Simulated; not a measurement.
**Stack of NbSi2As4 under arsenene, shifted by a third of the diagonal in a perpendicular field**

What dipole does a perpendicular field induce in the stack of NbSi2As4 under arsenene, shifted by a third of the diagonal? A positive field points along +c.

Main program and level: unnamed code; plane-wave DFT, PBE-D3(BJ), built-in PAW.

## 1. Starting point

The cell holds 9 atoms: 6 As, 2 Si and 1 Nb. Cell: a = 3.620 Å, b = 3.620 Å, c = 58.214 Å, α = 90.0°, β = 90.0°, γ = 120.0°. Regions: layer 1: NbSi2As4, 7 atoms (4 As, 2 Si and 1 Nb); layer 2: arsenene, 2 atoms (2 As). Vacuum lies along c.

## 2. Relaxation

The starting cell is a guess, so the in-plane lattice and the atoms are relaxed first, with the slab cut off from its images along the normal.

Contents of input.yaml:

```yaml
crystal:
  lattice:
    - [3.62, 0.0, 0.0]
    - [-1.81, 3.1350119617, 0.0]
    - [0.0, 0.0, 58.2144320043]
  atoms:
    - { symbol: As, position: [0.0, 0.0, 0.383066522] }
    - { symbol: Si, position: [0.3333333333, 0.6666666667, 0.3961555637] }
    - { symbol: As, position: [0.3333333333, 0.6666666667, 0.434462216] }
    - { symbol: Nb, position: [0.0, 0.0, 0.4622086839], spin: 1.0 }
    - { symbol: As, position: [0.3333333333, 0.6666666667, 0.4899551519] }
    - { symbol: Si, position: [0.3333333333, 0.6666666667, 0.5282618041] }
    - { symbol: As, position: [0.0, 0.0, 0.5413508458] }
    - { symbol: As, position: [0.0, 0.0, 0.5928844586] }
    - { symbol: As, position: [0.6666666667, 0.3333333333, 0.616933478] }
  periodic: [true, true, false]
magnetization:
  spin_polarized: true
kpoints:
  mp_grid: { grid: [12, 12, 1] }
hamiltonian:
  xc: pbe
  dispersion: d3bj
scf:
  occupations: { method: fermi_dirac, width: 0.05 }
  convergence: { dr2_threshold: 1.0e-09 }
relax:
  f_tol: 0.004
  max_steps: 90
  cell: {}
output:
  write_potential: true
  write_density: true
  volumetric_format: npy
```

The run is started by

```console
$ dft run input.yaml --threads 4 --pin off --max-ram 12288MiB --backend cpu --events-out ev --progress --plain --runs-dir out
```

Numbers of over 12 decimals in the logs are rounded to 6 here.

The program printed:

```text
Warning: relax.cell: scf.convergence.dr2_threshold = 1e-9 eV is looser than the 1.61394043109e-10 eV advised for a relaxation that steers and ends on the stress (1e-10 eV for each atom of the cell: 9, times the square of relax.cell.stress_2d_tol = 0.05 N/m over 23.6 Å (the atoms' height at the walk's start and 5 Å past either face), 2.117e-2 GPa, over a crystal's default 0.05). What an SCF threshold leaves in a stress goes as its square root, and in the free energy as the threshold itself, and one threshold admits the most on a small cell: [figures from the program's tests cut] Set scf.convergence.dr2_threshold to 1.61394043109e-10 eV or tighter. [rest of the remark cut]
Engine: dft, x86_64-unknown-linux-gnu
Pseudopotentials: kind: paw
Pseudopotential: As, paw, valence charge 15, recommended cutoff 420 eV (normal), As.paw
Pseudopotential: Si, paw, valence charge 4, recommended cutoff 420 eV (normal), Si.paw
Pseudopotential: Nb, paw, valence charge 13, recommended cutoff 420 eV (normal), Nb.paw
Functional definition: PBE
  parameter kappa = 0.804
  parameter beta = 0.066725
  exchange = pbe_x(kappa = kappa, mu = beta*pi^2/3)
  correlation = pbe_c(beta = beta)
Crystal: 9 atoms, lattice volume = 660.661 Å³
Basis set: ecut = 420 eV, 12711 PW (Γ), exchange–correlation on 50×50×800 points (8 copies of the dense FFT grid, shifted against one another)
Bands: 68, of which v1, the nominal top of the filled ones, is band 56 counted from 1 (55 counted from 0)
Symmetry: 6 space group operations
Space group: P3m1 (ITA 156), of the structure as read, at distance tolerance 8.7e-5 Å
Magnetic group: BNS 156.49 (UNI 1279), of the structure as read, at distance tolerance 8.7e-5 Å
k-points: 19 of 144 (time reversal used)
Non-local potential: As, projectors of the file, l = 0: 2, l = 1: 2, l = 2: 3, l = 3: 1
Non-local potential: Si, projectors of the file, l = 0: 2, l = 1: 2, l = 2: 2
Non-local potential: Nb, projectors of the file, l = 0: 3, l = 1: 2, l = 2: 2, l = 3: 1
PAW form: soft (Blöchl's): semilocal exchange-correlation on the pseudo side does not see the compensation charge
PAW one-centre angular grid: As, 590 points (default); XC on 64 Gauss nodes
PAW one-centre angular grid: Si, 110 points (default); XC on 64 Gauss nodes
PAW one-centre angular grid: Nb, 590 points (default); XC on 64 Gauss nodes
Initial density: superposition of atomic densities (neutral atoms: chi_scale 0, normalization atom)
Starting moments: Σ|m| = 1 μB on 1 of 9 sites
Initial wavefunctions: pseudopotential atomic-orbital guess
Functional: x = pbe(κ = 0.804, μ = 0.219515), c = pbe(β = 0.066725)
SCF iter   1: F=—  HF=-34964.837067 eV  |F-HF|=—  |Δ(HF+E_count)|=         —  Δρ=1.27e-2 (↑1.27e-2 ↓1.14e-2)  dr2=2.04e1  dr2_m=4.49e-2  M=0.372 μB ∫|m|=0.648 μB  β_m=0.30  ethr=3.10e-3  ⟨swp⟩=12.3  Hψ=14196  notcnv=0  defer=17
Mixer restart at iter 1: flushing history
preconditioner: auto → LDOS  [metal: Δε(μ)=0.014 eV  Ē_g=8.839 eV  σ=0.050 eV  W_gap=0.07  n_scr=66 (ndim 8)  ℏωp=9.5 eV  f_vac=0.699  D(μ)=2.77/eV (n_scr^D=16)]
spin=Collinear: LDOS preconditioning applied to the charge; magnetization (m = ρ↑ − ρ↓) channel mixes plain (no charge-response kernel on spin).
SCF iter   2: F=—  HF=-34963.825192 eV  |F-HF|=—  |Δ(HF+E_count)|=    1.01e0  Δρ=8.03e-3 (↑8.03e-3 ↓7.31e-3)  dr2=8.90e0  dr2_m=2.14e-2  M=0.388 μB ∫|m|=0.623 μB  β_m=0.50  ethr=3.10e-3  ⟨swp⟩=3.3  Hψ=4440  notcnv=0  defer=163
SCF iter   3: F=—  HF=-34963.409159 eV  |F-HF|=—  |Δ(HF+E_count)|=   4.16e-1  Δρ=1.69e-3 (↑1.62e-3 ↓1.69e-3)  dr2=3.90e-1  dr2_m=2.75e-3  M=0.385 μB ∫|m|=0.533 μB  β_m=0.55  ethr=3.10e-3  ⟨swp⟩=3.0  Hψ=3959  notcnv=0  defer=174
SCF iter   4: F=—  HF=-34963.398565 eV  |F-HF|=—  |Δ(HF+E_count)|=   1.06e-2  Δρ=6.16e-4 (↑6.16e-4 ↓6.01e-4)  dr2=3.99e-2  dr2_m=1.19e-3  M=0.347 μB ∫|m|=0.455 μB  β_m=0.60  ethr=3.51e-4  ⟨swp⟩=3.9  Hψ=4438  notcnv=0  defer=133
SCF iter   5: F=—  HF=-34963.406304 eV  |F-HF|=—  |Δ(HF+E_count)|=         —  Δρ=9.15e-4 (↑8.52e-4 ↓9.15e-4)  dr2=7.52e-3  dr2_m=4.51e-3  M=0.221 μB ∫|m|=0.287 μB  β_m=0.60  ethr=3.60e-5  ⟨swp⟩=2.2  Hψ=3694  notcnv=0  defer=133
SCF iter   6: F=—  HF=-34963.406526 eV  |F-HF|=—  |Δ(HF+E_count)|=   2.23e-4  Δρ=5.91e-4 (↑5.33e-4 ↓5.91e-4)  dr2=6.09e-4  dr2_m=1.85e-3  M=0.178 μB ∫|m|=0.225 μB  β_m=0.80  ethr=6.78e-6  ⟨swp⟩=3.3  Hψ=4990  notcnv=0  defer=133
SCF iter   7: F=—  HF=-34963.408374 eV  |F-HF|=—  |Δ(HF+E_count)|=   1.85e-3  Δρ=3.01e-4 (↑2.88e-4 ↓3.01e-4)  dr2=3.80e-3  dr2_m=4.24e-4  M=0.110 μB ∫|m|=0.133 μB  β_m=0.80  ethr=5.49e-7  ⟨swp⟩=3.2  Hψ=5473  notcnv=0  defer=133
SCF iter   8: F=—  HF=-34963.408489 eV  |F-HF|=—  |Δ(HF+E_count)|=   1.15e-4  Δρ=1.70e-4 (↑1.60e-4 ↓1.70e-4)  dr2=1.03e-3  dr2_m=1.38e-4  M=0.072 μB ∫|m|=0.085 μB  β_m=0.73  ethr=5.49e-7  ⟨swp⟩=3.1  Hψ=5466  notcnv=0  defer=128
SCF iter   9: F=—  HF=-34963.408682 eV  |F-HF|=—  |Δ(HF+E_count)|=   1.93e-4  Δρ=9.53e-5 (↑9.53e-5 ↓8.03e-5)  dr2=2.13e-4  dr2_m=3.87e-5  M=0.039 μB ∫|m|=0.045 μB  β_m=0.61  ethr=5.49e-7  ⟨swp⟩=2.9  Hψ=5168  notcnv=0  defer=126
SCF iter  10: F=—  HF=-34963.408727 eV  |F-HF|=—  |Δ(HF+E_count)|=   4.51e-5  Δρ=3.15e-5 (↑3.15e-5 ↓2.25e-5)  dr2=8.52e-6  dr2_m=3.45e-6  M=0.011 μB ∫|m|=0.012 μB  β_m=0.77  ethr=1.92e-7  ⟨swp⟩=3.1  Hψ=5591  notcnv=0  defer=121
SCF iter  11: F=—  HF=-34963.408704 eV  |F-HF|=—  |Δ(HF+E_count)|=   2.32e-5  Δρ=1.07e-5 (↑1.07e-5 ↓8.79e-6)  dr2=2.67e-6  dr2_m=3.78e-7  M=0.003 μB ∫|m|=0.004 μB  β_m=0.80  ethr=7.67e-9  ⟨swp⟩=3.8  Hψ=5966  notcnv=0  defer=121
SCF iter  12: F=—  HF=-34963.408705 eV  |F-HF|=—  |Δ(HF+E_count)|=   1.27e-6  Δρ=3.18e-6 (↑3.18e-6 ↓2.88e-6)  dr2=3.46e-7  dr2_m=2.29e-8  M=0.000 μB ∫|m|=0.001 μB  β_m=0.70  ethr=2.41e-9  ⟨swp⟩=3.0  Hψ=5434  notcnv=0  defer=121
SCF iter  13: F=—  HF=-34963.408705 eV  |F-HF|=—  |Δ(HF+E_count)|=   4.82e-8  Δρ=1.21e-6 (↑1.10e-6 ↓1.21e-6)  dr2=2.54e-8  dr2_m=4.72e-9  M=-0.000 μB ∫|m|=0.001 μB  β_m=0.69  ethr=3.12e-10  ⟨swp⟩=3.4  Hψ=5676  notcnv=0  defer=121
SCF iter  14: F=—  HF=-34963.408705 eV  |F-HF|=—  |Δ(HF+E_count)|=   5.82e-8  Δρ=4.55e-7 (↑4.06e-7 ↓4.55e-7)  dr2=3.65e-9  dr2_m=5.90e-10  M=-0.000 μB ∫|m|=0.000 μB  β_m=0.85  ethr=2.29e-11  ⟨swp⟩=3.9  Hψ=6009  notcnv=0  defer=121
SCF iter  15: F=-34963.408705 eV  HF=-34963.408705 eV  |F-HF|=1.38e-9  |Δ(HF+E_count)|=   1.42e-8  Δρ=1.37e-7 (↑1.13e-7 ↓1.37e-7)  dr2=5.65e-10  dr2_m=2.60e-11  M=-0.000 μB ∫|m|=0.000 μB  ethr=1.00e-12  ⟨swp⟩=9.2  Hψ=18953  notcnv=0
[...]
relax step   9: F+E_penalty+E_count = -34964.99555776 eV  Δ(F+E_penalty+E_count) = -2.317e-5 eV  max|allowed force component| = 3.513e-3 eV/Å  Δτ_max = 0.0049 Å  P = +0.002 N/m  Ω = 657.298 Å³  energy of the carried Pulay correction = +1.404e-4 eV  fix = [c, alpha, beta]  reactions: c +0.000 N/m  (8 SCF iters, accepted)
Initial wavefunctions: pseudopotential atomic-orbital guess (no wavefunctions were taken with the density)
iter 1 solved again at ethr=8.53e-7 eV; its pass at ethr=3.10e-3 eV (dr2=9.47e-4 eV) is discarded
SCF iter   1: F=—  HF=-34964.995474 eV  |F-HF|=—  |Δ(HF+E_count)|=         —  Δρ=1.22e-6 (↑1.22e-6 ↓1.22e-6)  dr2=1.07e-8  dr2_m=2.59e-12  M=-0.000 μB ∫|m|=0.000 μB  β_m=0.65  ethr=8.53e-7  ⟨swp⟩=7.5  Hψ=24902  notcnv=0
eigensolver tolerance schedule: the retry pair's looser diagonalisation over-reported the residual by 88894.39 of it (diagonalisation noise at an unbounded share of the residual, at the tolerance the schedule requests for it); recorded, not acted on — ethr = c·dr2/N_el stays at c = 1.0e-1
spin=Collinear: LDOS preconditioning applied to the charge; magnetization (m = ρ↑ − ρ↓) channel mixes plain (no charge-response kernel on spin).
SCF iter   2: F=—  HF=-34964.995428 eV  |F-HF|=—  |Δ(HF+E_count)|=   4.62e-5  Δρ=5.54e-7 (↑5.54e-7 ↓5.54e-7)  dr2=4.07e-9  dr2_m=5.16e-13  M=-0.000 μB ∫|m|=0.000 μB  β_m=0.45  ethr=9.60e-12  ⟨swp⟩=6.5  Hψ=10676  notcnv=0
SCF iter   3: F=—  HF=-34964.995428 eV  |F-HF|=—  |Δ(HF+E_count)|=  4.00e-10  Δρ=3.17e-7 (↑3.17e-7 ↓3.17e-7)  dr2=8.99e-10  dr2_m=2.55e-13  M=-0.000 μB ∫|m|=0.000 μB  β_m=0.58  ethr=3.66e-12  ⟨swp⟩=2.2  Hψ=4786  notcnv=0
SCF iter   4: F=—  HF=-34964.995428 eV  |F-HF|=—  |Δ(HF+E_count)|=   2.41e-9  Δρ=1.48e-7 (↑1.48e-7 ↓1.48e-7)  dr2=3.92e-9  dr2_m=3.55e-14  M=-0.000 μB ∫|m|=0.000 μB  β_m=0.43  ethr=1.00e-12  ⟨swp⟩=3.0  Hψ=4304  notcnv=0  recentre
SCF iter   5: F=-34964.995428 eV  HF=-34964.995428 eV  |F-HF|=4.15e-10  |Δ(HF+E_count)|=  2.33e-10  Δρ=6.29e-8 (↑6.29e-8 ↓6.28e-8)  dr2=2.86e-10  dr2_m=1.89e-14  M=-0.000 μB ∫|m|=0.000 μB  ethr=1.00e-12  ⟨swp⟩=13.2  Hψ=19667  notcnv=0
the starting moments were not kept: the SCF closed with an absolute magnetisation of 8.0e-7 μB, where they sum to 1 μB in size (1 site). That is at most 0.1 of that sum. Measured as dr2_m measures the in/out step, that magnetisation stands 8.3e-14 eV from none, at or under the dr2_threshold of 1.0e-9 eV: it is no larger than a step whose dr2_m would equal this threshold.
SCF 10 converged in 5 iterations: F = -34964.995428 eV  dr2 = 2.86e-10
relax step  10: F+E_penalty+E_count = -34964.99542817 eV  Δ(F+E_penalty+E_count) = +1.296e-4 eV  max|allowed force component| = 3.508e-3 eV/Å  Δτ_max = 0.0000 Å  P = -0.001 N/m  Ω = 657.298 Å³  fix = [c, alpha, beta]  reactions: c -0.000 N/m  stress off target by 9.63e-4 N/m on what of the cell is left free  SCF on the basis re-selected at this cell (its energy is not comparable with the rows above)  (5 SCF iters)
basis re-selected at this cell: Δ(F+E_penalty+E_count) = +1.296e-4 eV, ΔP = -0.003 N/m vs the last step (what re-selecting the basis moved, of the pressure what is left beyond the Pulay correction that the steps carried, after the strain that the cell walked since its last selection, with what the two solves' SCF thresholds leave and, on support functions, any second-order correction that the steps lacked; it is no m [...]
WARN: The output density's exchange-correlation potential varies sharply where the density is thin. Do not read a vacuum level from v_tot or v_xc, or from such a field of the output density. On a cell that repeats whose density bears no net charge and no dipole along the vacuum's axis use v_es (v_loc + v_h of the components); under efield.dipole_correction with no amplitude use v_es + v_field, which holds any externa [...]
SCF converged after 5 iterations
Magnetization: -0.0000 μB (55.5000 up, 55.5000 down)
Absolute magnetization: 0.0000 μB (∫|ρ↑−ρ↓|, with the PAW one-centre terms)
Spin contamination: 0.0000 ħ² per cell (⟨S²⟩ above its minimum at these occupations)
Per-site moments (μB) at R_I (Å): [(-5.584057040700446e-9, 0.973980), (-1.1665987639827606e-8, 0.965094), (1.0121530617105644e-8, 0.965094), (-3.888141438183301e-7, 1.072013), (-2.5908951521154784e-9, 0.965132), (-9.136375905561255e-9, 0.965132), (-2.636036037271154e-9, 0.974091), (-3.87073474991041e-9, 1.032751), (4.7808932328552605e-9, 1.032751)]
Free energy (F): -34964.995428 eV
Harris-Foulkes:  -34964.995428 eV  (|F-HF|=4.15e-10)
Internal energy: -34964.969581 eV  (E = F + TS)
E sigma→0 (E₀):  -34964.982504 eV
Entropy (-TS):   -0.025848 eV (-2.872 meV/atom)
Fermi energy:    -4.887571 eV
--- Per-component energies (eV) ---
  E_band       = -3174.658020
  E_kinetic    = 1094.479546
  E_local      = -870025.326557  (includes V_loc(G=0)·N_el)
  E_nonlocal   = -3852.260959
  E_hartree    = 434554.661583
  E_xc         = -761.849857
  E_vxc        = -782.588894  (∫ρ·V_xc dr)
  E_paw        = -15108.887680  (= ΣΔE_a)
  E_vpaw       = 1281.723356  (= ΣTr[D̂ρ^β])
  E_aug_tail   = 0.000065  (compensation charges beyond the density's cutoff)
  E_ewald      = 419137.383339
  E_disp       = -3.169059  (pairwise vdW)
  E_smearing   = -0.025848  (= −TS)
  E_closure    = -0.000000  (closes the sum)
  Σ components = -34964.995428   (vs F -34964.995428, Δ=0.00e0)
--- Forces (eV/Å), atoms counted from 1 ---
  atom   1  As     0.00000000    -0.00000000     0.00058321
  atom   2  Si    -0.00000000     0.00000000     0.00054490
  atom   3  As    -0.00000000    -0.00000000    -0.00226711
  atom   4  Nb     0.00000000    -0.00000000     0.00232432
  atom   5  As    -0.00000000    -0.00000000    -0.00350756
  atom   6  Si    -0.00000000     0.00000000     0.00180059
  atom   7  As     0.00000000    -0.00000000     0.00091545
  atom   8  As     0.00000000     0.00000000     0.00004098
  atom   9  As     0.00000000    -0.00000000    -0.00043477
  max |Σ_I F_I| component: 5.87e-9 eV/Å
--- 2D stress c σ (N/m, compression-positive) ---
       -0.000963      -0.000000      -0.000000
       -0.000000      -0.000963      -0.000000
       -0.000000      -0.000000      -0.000000
  P = ½ c Tr σ = -0.0010 N/m
--- Band table (eV; the first three rows and the last of 38) ---
  k-point 0 ↑: bands = [... 52 lower, -5.4429, -5.1172, -5.1172, -4.5823, -3.4813, -2.3669, -2.2446, -2.0261, ... 8 higher]
  k-point 1 ↑: bands = [... 52 lower, -5.5931, -5.2572, -5.2479, -4.5619, -2.9083, -2.2915, -2.2179, -2.0735, ... 8 higher]
  k-point 2 ↑: bands = [... 52 lower, -5.7588, -5.5835, -5.4743, -4.7119, -3.2531, -2.6809, -2.6327, -1.7547, ... 8 higher]
  k-point 18 ↓: bands = [... 52 lower, -7.2570, -6.3058, -5.5746, -4.2505, -3.6089, -3.3041, -3.1672, -3.0320, ... 8 higher]
  the weakly bound empty levels are not read free of the cell's end (no_gap_told)
--- Relaxed structure (9 steps of the walk, 9 accepted, 1 SCFs on fresh bases) ---
  F+E_penalty+E_count = -34964.99542817 eV   max|allowed force component| = 3.508e-3 eV/Å   (the final SCF, on the basis selected at the relaxed cell)
  cell:  # Å, volume = 657.2982 Å³
    - [3.610776, 0.0, 0]
    - [-1.805388, 3.127024, 0]
    - [0, 0, 58.2144320043]
  atoms:
    - { symbol: As, position: [-2.1017322689453324e-17, -2.5585386575171946e-17, 0.372318] }
    - { symbol: Si, position: [0.333333, 0.666667, 0.391363] }
    - { symbol: As, position: [0.333333, 0.666667, 0.431553] }
    - { symbol: Nb, position: [-1.281142268504489e-17, -2.5585386575171946e-17, 0.458354] }
    - { symbol: As, position: [0.333333, 0.666667, 0.485010] }
    - { symbol: Si, position: [0.333333, 0.666667, 0.525202] }
    - { symbol: As, position: [-4.765425461966421e-18, -2.5585386575171946e-17, 0.544256] }
    - { symbol: As, position: [8.223384961154922e-18, -2.5585386575171946e-17, 0.606703] }
    - { symbol: As, position: [0.666667, 0.333333, 0.630519] }
```

The job ended after 7.4 min (4 threads of AMD EPYC 7R13 (Zen 3), shared host; peak memory 2.3 GiB; 29 min of CPU time).

Relaxation path:

| step | energy less that of the first step (eV) | largest force component (eV/Å) | volume (Å³) |
| --- | --- | --- | --- |
| 1 | 0.0000 | 3.2321 | 660.66 |
| 2 | -1.1477 | 0.9733 | 659.21 |
| 3 | -1.4336 | 0.2504 | 659.98 |
| 4 | -1.5357 | 0.1619 | 662.71 |
| 5 | -1.5797 | 0.1488 | 659.33 |
| 6 | -1.5853 | 0.1089 | 658.12 |
| 7 | -1.5867 | 0.0318 | 657.27 |
| 8 | -1.5868 | 0.0219 | 657.29 |
| 9 | -1.5869 | 0.0035 | 657.30 |
| 10* | -1.5867 | 0.0035 | 657.30 |

Relaxation steps marked * repeat the geometry before them on a plane-wave basis chosen anew for their cell, so energy and pressure can jump there.

The run keeps the 6 symmetry operations that it works with, so distortions that break them were not tested.

| cell as run | before | after | change |
| --- | --- | --- | --- |
| a (Å) | 3.620 | 3.611 | -0.3 % |
| b (Å) | 3.620 | 3.611 | -0.3 % |

The atoms that moved most (Å, along periodic axes as changes of fractional coordinates times the final cell, across vacuum about the mean position):

| atom | dx | dy | dz | length |
| --- | --- | --- | --- | --- |
| As8 | 0.000 | 0.000 | 0.804 | 0.804 |
| As9 | 0.000 | 0.000 | 0.791 | 0.791 |
| As1 | 0.000 | 0.000 | -0.626 | 0.626 |
| As5 | 0.000 | 0.000 | -0.288 | 0.288 |
| Si2 | 0.000 | 0.000 | -0.279 | 0.279 |
| Nb4 | 0.000 | 0.000 | -0.224 | 0.224 |
| Si6 | 0.000 | 0.000 | -0.178 | 0.178 |
| As3 | 0.000 | 0.000 | -0.169 | 0.169 |

Final coordinates:

```cif
data_structure
_symmetry_space_group_name_H-M 'P 1'
_symmetry_Int_Tables_number 1
_cell_length_a 3.6108
_cell_length_b 3.6108
_cell_length_c 58.2144
_cell_angle_alpha 90.000
_cell_angle_beta 90.000
_cell_angle_gamma 120.000
_cell_volume 657.30
loop_
_atom_site_label
_atom_site_type_symbol
_atom_site_fract_x
_atom_site_fract_y
_atom_site_fract_z
_atom_site_occupancy
As1 As 0.00000 0.00000 0.37232 1
Si2 Si 0.33333 0.66667 0.39136 1
As3 As 0.33333 0.66667 0.43155 1
Nb4 Nb 0.00000 0.00000 0.45835 1
As5 As 0.33333 0.66667 0.48501 1
Si6 Si 0.33333 0.66667 0.52520 1
As7 As 0.00000 0.00000 0.54426 1
As8 As 0.00000 0.00000 0.60670 1
As9 As 0.66667 0.33333 0.63052 1
```

Numbers from this step:

```yaml
energy_at_zero_smearing: -34964.9825 eV
```

The lattice constant a goes from 3.620 to 3.611 Å.

(Part 1 of 4 ends here.)

[Logs are printed without paths, hosts, clocks, repeated set-up lines and the standing remarks that a program may print on its own settings, such as how far it seeks lower states.]

[Hosts, paths, dates, database ids (printed as entryN), source tags and the programs' standing remarks are cut or masked in the printed files.]

[Maps of the electrostatic potential energy from the program leave out the sawtooth potential of an applied field or a dipole correction, so their vacuum need not be flat; planar profiles and work functions include it.]
